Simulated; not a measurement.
# Cu(100) / 5.0 Å vacuum / Cu(100): how fine must the k-mesh be?, part 2 of 2

Aim: the cost and the error of coarse meshes across the current in Cu(100) / 5.0 Å vacuum / Cu(100).

unnamed code; plane-wave DFT, PBE, PAW files; density and current solved under bias between two reservoirs (Landauer), atoms on ideal sites.

So far. Step 4 (Transmission mesh of span 50 Å): The biased cycles converged, and the potential of a lead differs from one period to the next by at most 38 meV, within some hundredths of an eV as wanted.

**5. Transmission mesh of span 90 Å**

This rung takes 11×11 points for the density and 36×36 for the transmission; the ladder names a rung by the width, 90 Å, that the transmission's count times the spacing of lattice rows has to reach.

input.yaml reads:

```yaml
crystal:
  lattice:
    - [2.5561627297, 0.0, 0.0]
    - [0.0, 2.5561627297, 0.0]
    - [0.0, 0.0, 65.99448]
  atoms:
    - { symbol: Cu, position: [0.0, 0.0, 0.1060694773] }
    - { symbol: Cu, position: [0.5, 0.5, 0.1334578286] }
    - { symbol: Cu, position: [0.0, 0.0, 0.1608461799] }
    - { symbol: Cu, position: [0.5, 0.5, 0.1882345311] }
    - { symbol: Cu, position: [0.0, 0.0, 0.2156228824] }
    - { symbol: Cu, position: [0.5, 0.5, 0.2430112337] }
    - { symbol: Cu, position: [0.0, 0.0, 0.2703995849] }
    - { symbol: Cu, position: [0.5, 0.5, 0.2977879362] }
    - { symbol: Cu, position: [0.0, 0.0, 0.3251762875] }
    - { symbol: Cu, position: [0.5, 0.5, 0.3525646387] }
    - { symbol: Cu, position: [0.0, 0.0, 0.37995299] }
    - { symbol: Cu, position: [0.5, 0.5, 0.4073413413] }
    - { symbol: Cu, position: [0.0, 0.0, 0.4347296925] }
    - { symbol: Cu, position: [0.5, 0.5, 0.4621180438] }
    - { symbol: Cu, position: [0.5, 0.5, 0.5378819562] }
    - { symbol: Cu, position: [0.0, 0.0, 0.5652703075] }
    - { symbol: Cu, position: [0.5, 0.5, 0.5926586587] }
    - { symbol: Cu, position: [0.0, 0.0, 0.62004701] }
    - { symbol: Cu, position: [0.5, 0.5, 0.6474353613] }
    - { symbol: Cu, position: [0.0, 0.0, 0.6748237125] }
    - { symbol: Cu, position: [0.5, 0.5, 0.7022120638] }
    - { symbol: Cu, position: [0.0, 0.0, 0.7296004151] }
    - { symbol: Cu, position: [0.5, 0.5, 0.7569887663] }
    - { symbol: Cu, position: [0.0, 0.0, 0.7843771176] }
    - { symbol: Cu, position: [0.5, 0.5, 0.8117654689] }
    - { symbol: Cu, position: [0.0, 0.0, 0.8391538201] }
    - { symbol: Cu, position: [0.5, 0.5, 0.8665421714] }
    - { symbol: Cu, position: [0.0, 0.0, 0.8939305227] }
kpoints:
  mp_grid: { grid: [11, 11, 1] }
hamiltonian:
  xc: pbe
scf:
  occupations: { method: fermi_dirac, width: 0.1 }
  max_iter: 80
output:
  current_voltage:
    leads: [[6, 8], [20, 22]]
    bias: [0.5]
    kmesh: [36, 36]
    de: 0.036
    electrode_ends: [13, 14]
  write_potential: true
  write_density: true
  volumetric_format: npy
```

Started as:

```
$ dft run input.yaml --threads 4 --pin off --max-ram 15360MiB --backend cpu --events-out ev --progress --plain --runs-dir out
```

Numbers of over 12 decimals in the logs are rounded to 6 here.

The program printed:

```text
[...]
Crystal: 28 atoms, lattice volume = 431.206 Å³
Basis set: ecut = 420 eV, 8489 PW (Γ)
Bands: 320, of which v1, the nominal top of the filled ones, is band 266 counted from 1 (265 counted from 0)
Symmetry: 16 space group operations
[...]
k-points: 21 of 121
[...]
SCF iter   1: F=—  HF=-185502.654498 eV  |F-HF|=—  |Δ(HF+E_count)|=         —  Δρ=3.07e-3  dr2=1.76e0  ethr=1.77e-3  ⟨swp⟩=5.8  Hψ=23868  notcnv=0  defer=366
[...]
SCF iter  11: F=-185502.625126 eV  HF=-185502.625126 eV  |F-HF|=2.49e-8  |Δ(HF+E_count)|=   1.48e-7  Δρ=2.55e-6  dr2=5.52e-8  ethr=1.88e-11  ⟨swp⟩=4.5  Hψ=15733  notcnv=0
SCF 1 converged in 11 iterations: F = -185502.625126 eV  dr2 = 5.52e-8
[...]
bias +0 V, iteration  1: dr2 4.95e-2 eV, mean Fermi level 11.8609 eV
bias +0 V, iteration  2: dr2 3.93e-3 eV, mean Fermi level 11.8574 eV
bias +0 V, iteration  3: dr2 3.22e-3 eV, mean Fermi level 11.8626 eV
bias +0 V, iteration  4: dr2 4.05e-4 eV, mean Fermi level 11.8616 eV
bias +0 V, iteration  5: dr2 3.78e-5 eV, mean Fermi level 11.8618 eV
bias +0 V, iteration  6: dr2 1.78e-6 eV, mean Fermi level 11.8617 eV
bias +0 V, iteration  7: dr2 6.00e-7 eV, mean Fermi level 11.8618 eV
bias +0 V, iteration  8: dr2 8.46e-8 eV, mean Fermi level 11.8618 eV
bias +0.5 V, iteration  1: dr2 1.03e2 eV, mean Fermi level 11.8463 eV
bias +0.5 V, iteration  2: dr2 4.21e1 eV, mean Fermi level 11.8527 eV
bias +0.5 V, iteration  3: dr2 7.87e-2 eV, mean Fermi level 11.8671 eV
bias +0.5 V, iteration  4: dr2 6.35e-3 eV, mean Fermi level 11.8615 eV
bias +0.5 V, iteration  5: dr2 4.82e-4 eV, mean Fermi level 11.8619 eV
bias +0.5 V, iteration  6: dr2 7.08e-5 eV, mean Fermi level 11.8616 eV
bias +0.5 V, iteration  7: dr2 8.58e-6 eV, mean Fermi level 11.8618 eV
bias +0.5 V, iteration  8: dr2 3.44e-6 eV, mean Fermi level 11.8617 eV
bias +0.5 V, iteration  9: dr2 3.99e-7 eV, mean Fermi level 11.8617 eV
bias +0.5 V, iteration 10: dr2 4.23e-8 eV, mean Fermi level 11.8617 eV
transmission: 570 of 5700 steps passed
transmission: 1140 of 5700 steps passed
[...]
transmission: 5700 of 5700 steps passed
[...]
SCF converged after 11 iterations
Free energy (F): -185502.625126 eV
[...]
Internal energy: -185502.347069 eV  (E = F + TS)
E sigma→0 (E₀):  -185502.486097 eV
Entropy (-TS):   -0.278057 eV (-9.931 meV/atom)
Fermi energy:    11.859159 eV
[...]
--- Band table (eV; the first three rows and the last of 21) ---
  k-point 0: bands = [... 262 lower, 10.3762, 10.3762, 10.3851, 10.3851, 10.3852, 10.3852, 10.4090, 10.4221, ... 50 higher]
  k-point 1: bands = [... 262 lower, 10.3419, 10.3419, 10.3446, 10.3448, 10.4127, 10.4161, 10.4161, 10.4184, ... 50 higher]
  k-point 2: bands = [... 262 lower, 10.2920, 10.2921, 10.3981, 10.3981, 10.4004, 10.4005, 10.5148, 10.5548, ... 50 higher]
  k-point 20: bands = [... 262 lower, 14.3115, 14.3155, 14.5546, 14.5567, 14.9888, 14.9948, 15.2043, 15.2080, ... 50 higher]
--- Current–voltage curve ---
[...]
electrodes : end at 30.50 and 35.50 Å
  density    : 322 bands, filled at a thermal energy of 1.000e-1 eV; current at 300 K
[...]
At 0 V the conductance is 3.4116e-6 S, 5.2213e13 S/m².
```

Wall time 18 min (4 threads of Arm Neoverse V1, shared host); peak memory 5.1 GiB.

This step gave:

| Property | Result |
| --- | --- |
| free energy | -185502.6251 eV |
| energy at zero smearing | -185502.4861 eV |
| Fermi energy | 11.86 eV |
| conductance at 0 V | 5.22e13 S/m² |
| conductance at 0 V per cell | 0.04403 G₀ |
| current at 0.5 V | 1.72e-6 A |
| voltage drop at 0.5 V | 0.4841 V |
| I/V at the lowest positive bias, per cell | 0.04441 G₀ |

Cell area 6.534 Å². Current through one cell, I against bias:

```csv
bias (V),"current through one cell, I (μA)"
0.000,0
0.500,1.72
```

Curves for up to five of the biases; the window between the two Fermi levels is ±V/2. Table of transmission per spin, zone mean by energy, zero at the mean Fermi level; read off at these points:

```csv
energy (eV),0 V,0.5 V
-0.540,-,0.0286
-0.504,-,0.0294
-0.468,-,0.0302
-0.432,-,0.0310
-0.396,-,0.0318
-0.360,-,0.0328
-0.324,-,0.0338
-0.288,0.0347,0.0348
-0.252,0.0357,0.0358
-0.216,0.0368,0.0368
-0.180,0.0379,0.0380
-0.144,0.0390,0.0390
-0.108,0.0402,0.0402
-0.072,0.0414,0.0414
-0.036,0.0427,0.0426
0.000,0.0440,0.0439
0.036,0.0454,0.0453
0.072,0.0467,0.0467
0.108,0.0481,0.0482
0.144,0.0496,0.0497
0.180,0.0511,0.0513
0.216,0.0527,0.0529
0.252,0.0545,0.0546
0.288,0.0561,0.0563
0.324,-,0.0580
0.360,-,0.0598
0.396,-,0.0617
0.432,-,0.0637
0.468,-,0.0657
0.504,-,0.0678
0.540,-,0.0699
```

The open channels of the leads at 0 V, zone mean by energy, zero at the Fermi level:

```csv
energy (eV),channels left,channels right
-0.288,0.880,0.880
-0.252,0.883,0.883
-0.216,0.893,0.893
-0.180,0.902,0.902
-0.144,0.902,0.902
-0.108,0.914,0.914
-0.072,0.921,0.921
-0.036,0.927,0.927
0.000,0.921,0.921
0.036,0.927,0.927
0.072,0.921,0.921
0.108,0.917,0.917
0.144,0.924,0.924
0.180,0.917,0.917
0.216,0.936,0.936
0.252,0.936,0.936
0.288,0.939,0.939
```

Table of Hartree potential energy less that at 0 V, planar mean, 0.5 V by z:

z (Å), Hartree potential energy less that at 0 V, planar mean, 0.5 V (eV) and a bar from the least value:
```
        0      0.000 ###############
        2      0.091 ####################
        4      0.182 ##########################
        6      0.249 ##############################
        8      0.249 ##############################
       10      0.249 ##############################
       12      0.248 ##############################
       14      0.246 ##############################
       16      0.246 ##############################
       18      0.244 ##############################
       20      0.243 ##############################
       22      0.242 ##############################
       24      0.241 ##############################
       26      0.241 #############################
       28      0.239 #############################
       30      0.237 #############################
       32      0.179 ##########################
       34     -0.176 ####
       36     -0.238 #
       38     -0.240 #
       40     -0.242 
       42     -0.242 
       44     -0.242 
       46     -0.242 
       48     -0.244 
       50     -0.246 
       52     -0.247 
       54     -0.249 
       56     -0.249 
       58     -0.249 
       60     -0.249 
       62     -0.181 ####
       64     -0.091 ##########
```

The conductance at 0 V is 5.2e13 S/m², 2.5 % under the 5.4e13 S/m² of the last finished run.

**6. The ladder**

This step: plane-wave DFT, PBE, PAW files; density and current solved under bias between two reservoirs (Landauer), atoms on ideal sites; current against the mesh across the current.

The current at 0.5 V by span of the transmission's mesh:

```csv
span of the transmission's mesh (Å),current at 0.5 V (μA)
12.0,1.75
25.0,1.76
50.0,1.77
90.0,1.72
```

Conductance at 0 V against span of the transmission's mesh:

```csv
span of the transmission's mesh (Å),conductance at 0 V (S/m²)
12.0,5.3e13
25.0,5.3e13
50.0,5.4e13
90.0,5.2e13
```

**7. What came out**

```json
{
 "current at 0.5 V, least span asked of the mesh across the current 50 Å": "1.770 µA",
 "current at 0.5 V, least span asked of the mesh across the current 90 Å": "1.720 µA"
}
```

Over the ladder the current at 0.5 V spans 2.9 %. Against the dearest finished run (18 min), the cheapest (5.5 min) is 1.6 % off in the current and the next-dearest (11 min) 2.9 %. The dearest run is a reference, not a converged limit. Both meshes change along the ladder, but the two middle rungs share the density's mesh: between them the current moves by 0.38 %, the effect of the transmission's mesh alone. On every other k-point the current of the dearest run differs by up to 0.13 % (at 0.5 V), a sign, though no proof, that the mesh serves. The drop across the junction at 0.5 V runs from 0.482 to 0.488 V, and the leads' misfit from 38 to 49 meV.

[Logs are printed without paths, hosts, clocks, repeated set-up lines and the standing remarks that a program may print on its own settings, such as how far it seeks lower states.]

[Hosts, paths, dates, database ids (printed as entryN), source tags and the programs' standing remarks are cut or masked in the printed files.]
